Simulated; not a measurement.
## Simulated STM of Co monolayer on V(110), started antiferromagnetic

Wanted: filled- and empty-state images of Co monolayer on V(110), started antiferromagnetic.

Calculated with an electronic-structure code; plane-wave DFT, PBE, built-in PAW, in the first sound run; inputs show where later runs differ.

In doubt: warnings of the run leave room for a lower electronic state, so energies may not be the lowest and differences between runs may mislead.

## 1. Set-up

The cell holds 10 atoms: 8 V and 2 Co. Its edges and angles: a = 4.271 Å, b = 3.020 Å, c = 25.316 Å, α = 90.0°, β = 90.0°, γ = 90.0°. Vacuum lies along c.

## 2. Relaxation

The structure is relaxed first, because levels and dipoles at a surface follow the positions of the outer atoms.

File input.yaml:

```yaml
crystal:
  lattice:
    - [4.2709249584, 0.0, 0.0]
    - [0.0, 3.02, 0.0]
    - [0.0, 0.0, 25.3157421248]
  atoms:
    - { symbol: V, position: [0.0, 0.0, 0.3357594637] }
    - { symbol: V, position: [0.5, 0.5, 0.3357594637] }
    - { symbol: V, position: [0.0, 0.5, 0.4201126093] }
    - { symbol: V, position: [0.5, 0.0, 0.4201126093] }
    - { symbol: V, position: [0.0, 0.0, 0.5044657548] }
    - { symbol: V, position: [0.5, 0.5, 0.5044657548] }
    - { symbol: V, position: [0.0, 0.5, 0.5888189003] }
    - { symbol: V, position: [0.5, 0.0, 0.5888189003] }
    - { symbol: Co, position: [0.0, 0.0, 0.6642405363], spin: 3.0 }
    - { symbol: Co, position: [0.5, 0.5, 0.6642405363], spin: -3.0 }
magnetization:
  spin_polarized: true
kpoints:
  mp_grid: { grid: [7, 9, 1] }
hamiltonian:
  xc: pbe
scf:
  occupations: { method: fermi_dirac, width: 0.1 }
  convergence: { dr2_threshold: 1.0e-08 }
efield:
  axis: 3
  dipole_correction: true
  ramp_position: 0.97
  ramp_width: 0.06
relax:
  f_tol: 0.015
  max_steps: 90
  constraints: [{ sites: [0, 1, 2, 3] }]
output:
  write_potential: true
  write_density: true
  volumetric_format: npy
```

Started as:

```
$ dft run input.yaml --threads 4 --pin off --max-ram 6144MiB --backend cpu --events-out ev --progress --plain --runs-dir out
```

Numbers of over 12 decimals in the logs are rounded to 6 here.

The program printed:

```text
Engine: dft, aarch64-unknown-linux-gnu
Pseudopotentials: kind: paw
Pseudopotential: V, paw, valence charge 13, recommended cutoff 420 eV (normal), V.paw
Pseudopotential: Co, paw, valence charge 17, recommended cutoff 420 eV (normal), Co.paw
Functional definition: PBE
  parameter kappa = 0.804
  parameter beta = 0.066725
  exchange = pbe_x(kappa = kappa, mu = beta*pi^2/3)
  correlation = pbe_c(beta = beta)
Crystal: 10 atoms, lattice volume = 326.527 Å³
Basis set: ecut = 420 eV, 6301 PW (Γ), exchange–correlation on 60×48×360 points (8 copies of the dense FFT grid, shifted against one another)
Bands: 87, of which v1, the nominal top of the filled ones, is band 69 counted from 1 (68 counted from 0)
Symmetry: 4 space group operations
k-points: 20 of 63
Non-local potential: V, projectors of the file, l = 0: 3, l = 1: 2, l = 2: 3, l = 3: 1
Non-local potential: Co, projectors of the file, l = 0: 3, l = 1: 2, l = 2: 3, l = 3: 1
PAW form: soft (Blöchl's): semilocal exchange-correlation on the pseudo side does not see the compensation charge
PAW one-centre angular grid: V, 590 points (default); XC on 64 Gauss nodes
PAW one-centre angular grid: Co, 590 points (default); XC on 64 Gauss nodes
Initial density: superposition of atomic densities (neutral atoms: chi_scale 0, normalization atom)
Starting moments: Σ|m| = 6 μB on 2 of 10 sites
Initial wavefunctions: pseudopotential atomic-orbital guess
Functional: x = pbe(κ = 0.804, μ = 0.219515), c = pbe(β = 0.066725)
SCF iter   1: F=—  HF=-33556.934494 eV  |F-HF|=—  |Δ(HF+E_count)|=         —  Δρ=4.31e-2 (↑4.31e-2 ↓4.31e-2)  dr2=2.12e2  dr2_m=1.68e-1  M=-0.000 μB ∫|m|=5.858 μB  β_m=0.30  ethr=3.10e-3  p=-0.000 e·Å  D=-1.39e-7 V/Å  ΔV_dip=0.00 eV  dr2_dipole=2.09e-4  V_vac-E_F(+/−)=8.95/8.95 eV  ⟨swp⟩=8.2  Hψ=15630  notcnv=0
Mixer restart at iter 1: flushing history
efield: sawtooth ramp at fractional position 0.9700 (set: `efield.ramp_position`, or a place that a band, a saddle search or an elastic batch's reference lends), width 0.0600; the density the first Hamiltonian is built on has a dipole p = -0.000 e·Å; the dipole correction subtracts the counter field D = -1.39e-7 V/Å, which shifts the + side's vacuum level by +0.00 eV against the − side's; the planar-averaged density in the ramp window peaks in size at 5.3e-6 e/Å³
preconditioner: auto → LDOS  [metal: Δε(μ)=0.009 eV  Ē_g=3.783 eV  σ=0.100 eV  W_gap=0.02  n_scr=66 (ndim 8)  ℏωp=15.6 eV  f_vac=0.521  D(μ)=11.69/eV (n_scr^D=76)]
spin=Collinear: LDOS preconditioning applied to the charge; magnetization (m = ρ↑ − ρ↓) channel mixes plain (no charge-response kernel on spin).
SCF iter   2: F=—  HF=-33548.773439 eV  |F-HF|=—  |Δ(HF+E_count)|=    8.16e0  Δρ=2.86e-2 (↑2.86e-2 ↓2.85e-2)  dr2=6.70e1  dr2_m=4.12e-1  M=-0.000 μB ∫|m|=5.591 μB  β_m=0.40  ethr=3.10e-3  p=-0.014 e·Å  D=-7.74e-3 V/Å  ΔV_dip=0.20 eV  dr2_dipole=1.88e0  V_vac-E_F(+/−)=6.88/6.69 eV  ⟨swp⟩=3.8  Hψ=8524  notcnv=0
density mixer auto → msr1: a metal under ldos (density of states about μ 3.08 of a free-electron gas's, 66 screened modes)
SCF iter   3: F=—  HF=-33547.076509 eV  |F-HF|=—  |Δ(HF+E_count)|=    1.70e0  Δρ=1.98e-2 (↑1.98e-2 ↓1.97e-2)  dr2=9.13e0  dr2_m=8.66e-1  M=-0.000 μB ∫|m|=5.011 μB  β_m=0.60  ethr=3.10e-3  p=-0.006 e·Å  D=-3.42e-3 V/Å  ΔV_dip=0.09 eV  dr2_dipole=4.44e0  V_vac-E_F(+/−)=4.59/4.51 eV  ⟨swp⟩=4.1  Hψ=8891  notcnv=0
SCF iter   4: F=—  HF=-33547.552136 eV  |F-HF|=—  |Δ(HF+E_count)|=   4.76e-1  Δρ=1.46e-2 (↑1.46e-2 ↓1.46e-2)  dr2=2.42e0  dr2_m=4.93e-1  M=0.000 μB ∫|m|=4.669 μB  β_m=0.73  ethr=3.10e-3  p=0.041 e·Å  D=2.25e-2 V/Å  ΔV_dip=-0.57 eV  dr2_dipole=7.91e-2  V_vac-E_F(+/−)=4.79/5.36 eV  ⟨swp⟩=3.4  Hψ=5381  notcnv=0
SCF iter   5: F=—  HF=-33547.881003 eV  |F-HF|=—  |Δ(HF+E_count)|=   3.29e-1  Δρ=9.48e-3 (↑9.48e-3 ↓9.41e-3)  dr2=1.61e0  dr2_m=2.15e-1  M=0.000 μB ∫|m|=4.181 μB  β_m=0.87  ethr=1.76e-3  p=0.057 e·Å  D=3.17e-2 V/Å  ΔV_dip=-0.80 eV  dr2_dipole=4.85e-1  V_vac-E_F(+/−)=4.42/5.22 eV  ⟨swp⟩=2.8  Hψ=5690  notcnv=0
SCF iter   6: F=—  HF=-33548.153847 eV  |F-HF|=—  |Δ(HF+E_count)|=   2.73e-1  Δρ=1.21e-2 (↑1.21e-2 ↓1.21e-2)  dr2=2.62e0  dr2_m=4.45e-2  M=0.000 μB ∫|m|=3.819 μB  β_m=0.71  ethr=1.16e-3  p=0.028 e·Å  D=1.53e-2 V/Å  ΔV_dip=-0.39 eV  dr2_dipole=7.16e-1  V_vac-E_F(+/−)=4.20/4.59 eV  ⟨swp⟩=3.3  Hψ=6921  notcnv=0
SCF iter   7: F=—  HF=-33548.045786 eV  |F-HF|=—  |Δ(HF+E_count)|=         —  Δρ=7.60e-3 (↑7.52e-3 ↓7.60e-3)  dr2=2.24e0  dr2_m=1.17e-1  M=-0.001 μB ∫|m|=3.320 μB  β_m=0.71  ethr=1.16e-3  p=0.031 e·Å  D=1.70e-2 V/Å  ΔV_dip=-0.43 eV  dr2_dipole=1.42e-1  V_vac-E_F(+/−)=3.93/4.36 eV  ⟨swp⟩=2.5  Hψ=5605  notcnv=0
SCF iter   8: F=—  HF=-33548.029965 eV  |F-HF|=—  |Δ(HF+E_count)|=   1.58e-2  Δρ=3.14e-3 (↑3.14e-3 ↓3.12e-3)  dr2=1.30e0  dr2_m=2.60e-3  M=-0.001 μB ∫|m|=3.107 μB  β_m=0.75  ethr=1.16e-3  p=0.026 e·Å  D=1.43e-2 V/Å  ΔV_dip=-0.36 eV  dr2_dipole=1.37e-1  V_vac-E_F(+/−)=3.99/4.36 eV  ⟨swp⟩=1.6  Hψ=3818  notcnv=0
SCF iter   9: F=—  HF=-33547.998737 eV  |F-HF|=—  |Δ(HF+E_count)|=   3.12e-2  Δρ=8.13e-4 (↑8.13e-4 ↓8.11e-4)  dr2=2.34e-2  dr2_m=1.32e-3  M=-0.001 μB ∫|m|=3.098 μB  β_m=0.79  ethr=9.41e-4  p=0.033 e·Å  D=1.84e-2 V/Å  ΔV_dip=-0.46 eV  dr2_dipole=9.01e-4  V_vac-E_F(+/−)=4.32/4.78 eV  ⟨swp⟩=2.1  Hψ=4599  notcnv=0
SCF iter  10: F=—  HF=-33547.996943 eV  |F-HF|=—  |Δ(HF+E_count)|=   1.79e-3  Δρ=6.76e-4 (↑6.57e-4 ↓6.76e-4)  dr2=1.02e-2  dr2_m=1.02e-3  M=-0.001 μB ∫|m|=3.044 μB  β_m=0.81  ethr=1.70e-5  p=0.034 e·Å  D=1.90e-2 V/Å  ΔV_dip=-0.48 eV  dr2_dipole=3.62e-3  V_vac-E_F(+/−)=4.31/4.79 eV  ⟨swp⟩=2.1  Hψ=4814  notcnv=0
SCF iter  11: F=—  HF=-33547.996936 eV  |F-HF|=—  |Δ(HF+E_count)|=   7.49e-6  Δρ=2.69e-4 (↑2.69e-4 ↓2.53e-4)  dr2=5.01e-4  dr2_m=1.34e-4  M=-0.001 μB ∫|m|=2.992 μB  β_m=0.91  ethr=7.37e-6  p=0.032 e·Å  D=1.79e-2 V/Å  ΔV_dip=-0.45 eV  dr2_dipole=1.04e-7  V_vac-E_F(+/−)=4.31/4.76 eV  ⟨swp⟩=2.0  Hψ=4121  notcnv=0
SCF iter  12: F=—  HF=-33547.997040 eV  |F-HF|=—  |Δ(HF+E_count)|=   1.04e-4  Δρ=1.51e-4 (↑1.36e-4 ↓1.51e-4)  dr2=2.52e-4  dr2_m=3.42e-5  M=-0.001 μB ∫|m|=2.971 μB  β_m=0.91  ethr=3.63e-7  p=0.033 e·Å  D=1.81e-2 V/Å  ΔV_dip=-0.46 eV  dr2_dipole=3.02e-5  V_vac-E_F(+/−)=4.31/4.77 eV  ⟨swp⟩=3.4  Hψ=6382  notcnv=0
SCF iter  13: F=—  HF=-33547.997063 eV  |F-HF|=—  |Δ(HF+E_count)|=   2.34e-5  Δρ=1.04e-4 (↑1.04e-4 ↓9.94e-5)  dr2=1.49e-4  dr2_m=6.18e-6  M=-0.001 μB ∫|m|=2.956 μB  β_m=0.82  ethr=1.82e-7  p=0.033 e·Å  D=1.81e-2 V/Å  ΔV_dip=-0.46 eV  dr2_dipole=2.97e-5  V_vac-E_F(+/−)=4.32/4.77 eV  ⟨swp⟩=2.2  Hψ=5503  notcnv=0
[...]
SCF iter  10: F=—  HF=-33548.121480 eV  |F-HF|=—  |Δ(HF+E_count)|=   3.83e-8  Δρ=1.66e-6 (↑1.66e-6 ↓1.47e-6)  dr2=2.56e-7  dr2_m=2.04e-9  M=0.000 μB ∫|m|=2.575 μB  β_m=0.41  ethr=1.07e-10  p=0.036 e·Å  D=2.02e-2 V/Å  ΔV_dip=-0.51 eV  dr2_dipole=1.08e-7  V_vac-E_F(+/−)=4.28/4.79 eV  ⟨swp⟩=2.2  Hψ=6002  notcnv=0
SCF iter  11: F=—  HF=-33548.121480 eV  |F-HF|=—  |Δ(HF+E_count)|=   5.38e-9  Δρ=9.06e-7 (↑9.06e-7 ↓8.42e-7)  dr2=8.63e-9  dr2_m=1.65e-9  M=0.000 μB ∫|m|=2.575 μB  β_m=0.59  ethr=1.07e-10  p=0.036 e·Å  D=2.02e-2 V/Å  ΔV_dip=-0.51 eV  dr2_dipole=1.71e-9  V_vac-E_F(+/−)=4.28/4.79 eV  ⟨swp⟩=1.6  Hψ=3851  notcnv=0
SCF iter  12: F=—  HF=-33548.121480 eV  |F-HF|=—  |Δ(HF+E_count)|=   2.13e-8  Δρ=7.85e-7 (↑7.27e-7 ↓7.85e-7)  dr2=4.35e-9  dr2_m=1.38e-9  M=-0.000 μB ∫|m|=2.575 μB  β_m=0.80  ethr=6.26e-12  p=0.036 e·Å  D=2.02e-2 V/Å  ΔV_dip=-0.51 eV  dr2_dipole=1.17e-9  V_vac-E_F(+/−)=4.28/4.79 eV  ⟨swp⟩=3.0  Hψ=5584  notcnv=0
SCF iter  13: F=—  HF=-33548.121480 eV  |F-HF|=—  |Δ(HF+E_count)|=   9.58e-9  Δρ=1.42e-6 (↑1.42e-6 ↓8.06e-7)  dr2=1.10e-8  dr2_m=1.16e-9  M=-0.000 μB ∫|m|=2.575 μB  β_m=0.79  ethr=3.15e-12  p=0.036 e·Å  D=2.02e-2 V/Å  ΔV_dip=-0.51 eV  dr2_dipole=2.21e-10  V_vac-E_F(+/−)=4.28/4.79 eV  ⟨swp⟩=3.0  Hψ=6707  notcnv=0
SCF iter  14: F=—  HF=-33548.121480 eV  |F-HF|=—  |Δ(HF+E_count)|=   4.35e-9  Δρ=9.54e-7 (↑9.10e-7 ↓9.54e-7)  dr2=6.48e-9  dr2_m=9.54e-10  M=-0.000 μB ∫|m|=2.575 μB  β_m=0.63  ethr=3.15e-12  p=0.036 e·Å  D=2.02e-2 V/Å  ΔV_dip=-0.51 eV  dr2_dipole=6.66e-10  V_vac-E_F(+/−)=4.28/4.79 eV  ⟨swp⟩=2.5  Hψ=6908  notcnv=0
SCF iter  15: F=—  HF=-33548.121480 eV  |F-HF|=—  |Δ(HF+E_count)|=   5.20e-9  Δρ=3.49e-7 (↑3.49e-7 ↓3.14e-7)  dr2=6.87e-10  dr2_m=2.42e-10  M=-0.000 μB ∫|m|=2.575 μB  β_m=0.68  ethr=3.15e-12  p=0.036 e·Å  D=2.02e-2 V/Å  ΔV_dip=-0.51 eV  dr2_dipole=1.26e-10  V_vac-E_F(+/−)=4.28/4.79 eV  ⟨swp⟩=2.9  Hψ=7019  notcnv=0
SCF iter  16: F=—  HF=-33548.121480 eV  |F-HF|=—  |Δ(HF+E_count)|=   3.42e-9  Δρ=3.04e-7 (↑2.58e-7 ↓3.04e-7)  dr2=1.29e-9  dr2_m=2.00e-10  M=-0.000 μB ∫|m|=2.576 μB  β_m=0.79  ethr=1.00e-12  p=0.036 e·Å  D=2.02e-2 V/Å  ΔV_dip=-0.51 eV  dr2_dipole=3.39e-10  V_vac-E_F(+/−)=4.28/4.79 eV  ⟨swp⟩=3.0  Hψ=6156  notcnv=0
SCF iter  17: F=-33548.121480 eV  HF=-33548.121480 eV  |F-HF|=1.10e-8  |Δ(HF+E_count)|=  1.89e-10  Δρ=5.09e-7 (↑4.81e-7 ↓5.09e-7)  dr2=8.55e-9  dr2_m=2.56e-10  M=-0.000 μB ∫|m|=2.576 μB  ethr=1.00e-12  p=0.036 e·Å  D=2.02e-2 V/Å  ΔV_dip=-0.51 eV  dr2_dipole=3.30e-9  V_vac-E_F(+/−)=4.28/4.79 eV  ⟨swp⟩=5.8  Hψ=19232  notcnv=0
SCF 5 converged in 17 iterations: F = -33548.121480 eV  dr2 = 8.55e-9
relax step   5: F+E_penalty+E_count = -33548.12148018 eV  Δ(F+E_penalty+E_count) = -9.979e-5 eV  max|allowed force component| = 5.636e-4 eV/Å  Δτ_max = 0.0046 Å  (17 SCF iters, accepted)
NSCF: frozen V_eff on 20 k-points
the search or the solves at the SCF's close seem to have found levels that the self-consistency loop had missed (the run counts 1). By its estimate they hold under 1e-12 electrons; where the run keeps them, the occupations were computed again with them
WARN: The output density's exchange-correlation potential varies sharply where the density is thin. Do not read a vacuum level from v_tot or v_xc, or from such a field of the output density. On a cell that repeats whose density bears no net charge and no dipole along the vacuum's axis use v_es (v_loc + v_h of the components); under efield.dipole_correction with no amplitude use v_es + v_field, which holds any externa [...]
WARN: an SCF from ferromagnetic starting moments (0.00, 0.00, 0.00, 0.00, 0.00, 0.00, 0.00, 0.00, -3.00, -3.00 Bohr magnetons, atom by atom) was not made, by what the run has read of turns of its moments that order reads lower: the deck asks for what bars it, or types moments that do (magnetization.spin_polarized, in the input reference, names some of the keys), or the run goes by scf.lower_state_search: light, the default, which as a rule tries one only behind a close that has lost an order of both signs, or on which an open d or half-filled 4f shell of a PAW file has lost a moment that was set nearer to Hund's than to what is left; [rest of the remark cut]
SCF converged after 17 iterations
Magnetization: -0.0000 μB (69.0000 up, 69.0000 down)
Absolute magnetization: 2.5759 μB (∫|ρ↑−ρ↓|, with the PAW one-centre terms)
Spin contamination: 0.6964 ħ² per cell (⟨S²⟩ above its minimum at these occupations)
Per-site moments (μB) at R_I (Å): [(-0.035314, 1.078851), (0.035314, 1.078851), (0.024526, 1.057043), (-0.024526, 1.057042), (-0.012992, 1.057043), (0.012993, 1.057042), (-0.170367, 0.961934), (0.170365, 0.961934), (0.909401, 0.961934), (-0.909403, 0.961934)]
Free energy (F): -33548.121480 eV
Harris-Foulkes:  -33548.121480 eV  (|F-HF|=1.10e-8)
Internal energy: -33547.567210 eV  (E = F + TS)
E sigma→0 (E₀):  -33547.844345 eV
Entropy (-TS):   -0.554270 eV (-55.427 meV/atom)
Fermi energy:    4.119291 eV
Dipole field:    D = 0.020118 V/Å  (p = 0.036303 e·Å, saw-weighted, corrected)
Work function:   Φ+ = 4.2817 eV   Φ− = 4.7910 eV
Levels:          The Fermi level and band energies are counted from a zero that moves with the ramp; work functions are not
--- Per-component energies (eV) ---
  E_band       = -3433.492270
  E_kinetic    = 3591.025605
  E_local      = -213434.217150  (includes V_loc(G=0)·N_el)
  E_nonlocal   = 552.028896
  E_hartree    = 105076.418614
  E_xc         = -1355.047675
  E_vxc        = -1724.341557  (∫ρ·V_xc dr)
  E_paw        = -11937.780323  (= ΣΔE_a)
  E_vpaw       = -2570.204357  (= ΣTr[D̂ρ^β])
  E_aug_tail   = 0.002258  (compensation charges beyond the density's cutoff)
  E_efield     = 0.000365  (sawtooth field / dipole correction)
  E_vefield    = -0.619999  (∫n·V_field dr)
  E_ewald      = 83960.002198
  E_smearing   = -0.554270  (= −TS)
  E_closure    = -0.000000  (closes the sum)
  Σ components = -33548.121480   (vs F -33548.121480, Δ=0.00e0)
--- Forces (eV/Å), atoms counted from 1 ---
  atom   1  V      0.00000000     0.00000000     0.50090298
  atom   2  V      0.00000000     0.00000000     0.50090400
  atom   3  V      0.00000000    -0.00000000    -0.50023630
  atom   4  V      0.00000000    -0.00000000    -0.50023930
  atom   5  V      0.00000000     0.00000000     0.00010006
  atom   6  V      0.00000000     0.00000000     0.00011686
  atom   7  V      0.00000000    -0.00000000    -0.00018821
  atom   8  V      0.00000000    -0.00000000    -0.00018193
  atom   9  Co     0.00000000    -0.00000000    -0.00056363
  atom  10  Co     0.00000000    -0.00000000    -0.00055614
  max |Σ_I F_I| component: 5.84e-5 eV/Å
--- Band table (eV; the first three rows and the last of 40) ---
  k-point 0 ↑: bands = [... 65 lower, 4.0671, 4.3212, 4.3815, 4.4720, 4.5116, 4.5214, 4.7147, 4.9025, ... 14 higher]
  k-point 1 ↑: bands = [... 65 lower, 3.9517, 4.1267, 4.1471, 4.2987, 4.3354, 4.4351, 4.5904, 4.9315, ... 14 higher]
  k-point 2 ↑: bands = [... 65 lower, 3.6279, 3.8148, 3.9190, 4.1127, 4.1692, 4.3315, 4.3899, 4.7275, ... 14 higher]
  k-point 19 ↓: bands = [... 65 lower, 3.8488, 4.1154, 4.1741, 4.2256, 4.2688, 4.4296, 4.7251, 5.2152, ... 14 higher]
--- Relaxed structure (5 steps of the walk, 5 accepted, 0 SCFs on fresh bases) ---
  F+E_penalty+E_count = -33548.12148018 eV   max|allowed force component| = 5.636e-4 eV/Å
  atoms:
    - { symbol: V, position: [0.0, 0.0, 0.3357594637] }
    - { symbol: V, position: [0.5, 0.500000, 0.3357594637] }
    - { symbol: V, position: [0.0, 0.500000, 0.4201126093] }
    - { symbol: V, position: [0.5, 0.0, 0.4201126093] }
    - { symbol: V, position: [0.0, -1.1963847103999165e-18, 0.501895] }
    - { symbol: V, position: [0.5, 0.500000, 0.501895] }
    - { symbol: V, position: [0.0, 0.500000, 0.585503] }
    - { symbol: V, position: [0.5, -1.5430130939564557e-18, 0.585503] }
    - { symbol: Co, position: [0.0, -3.974685891097444e-18, 0.655699] }
    - { symbol: Co, position: [0.5, 0.500000, 0.655699] }
```

The job ended after 11 min (4 threads of Arm Neoverse N1, shared host; peak memory 1.6 GiB).

Relaxation path:

| step | energy less that of the first step (eV) | largest force component (eV/Å) |
| --- | --- | --- |
| 1 | 0.0000 | 0.7410 |
| 2 | -0.0946 | 0.4052 |
| 3 | -0.1241 | 0.0435 |
| 4 | -0.1243 | 0.0181 |
| 5 | -0.1244 | 0.0006 |

The run keeps the 4 symmetry operations that it works with, so distortions that break them were not tested.

The atoms that moved most (Å):

| atom | dx | dy | dz | length |
| --- | --- | --- | --- | --- |
| Co10 | 0.000 | 0.000 | -0.216 | 0.216 |
| Co9 | 0.000 | 0.000 | -0.216 | 0.216 |
| V8 | 0.000 | 0.000 | -0.084 | 0.084 |
| V7 | 0.000 | 0.000 | -0.084 | 0.084 |
| V6 | 0.000 | 0.000 | -0.065 | 0.065 |
| V5 | 0.000 | 0.000 | -0.065 | 0.065 |

This step gave:

| Quantity | Value |
| --- | --- |
| energy at zero smearing | -33547.8443 eV |
| work function, upper face | 4.282 eV |
| work function, lower face | 4.791 eV |
| dipole along the normal | 0.03630 e·Å |
| step between the vacuum levels | -0.5093 eV |

Site moment by atom:

| atom | site moment (μB) |
| --- | --- |
| V1 | -0.035 |
| V2 | 0.035 |
| V3 | 0.025 |
| V4 | -0.025 |
| V5 | -0.013 |
| V6 | 0.013 |
| V7 | -0.170 |
| V8 | 0.170 |
| Co9 | 0.909 |
| Co10 | -0.909 |

The relaxation took 5 steps and lowered the energy by 0.12 eV; the largest force on the free atoms ends at 5.6e-4 eV/Å.

The work function of the upper face is 4.28 eV.

(Continued in part 2 of 3.)

[Logs are printed without paths, hosts, clocks, repeated set-up lines and the standing remarks that a program may print on its own settings, such as how far it seeks lower states.]

[Hosts, paths, dates, database ids (printed as entryN), source tags and the programs' standing remarks are cut or masked in the printed files.]
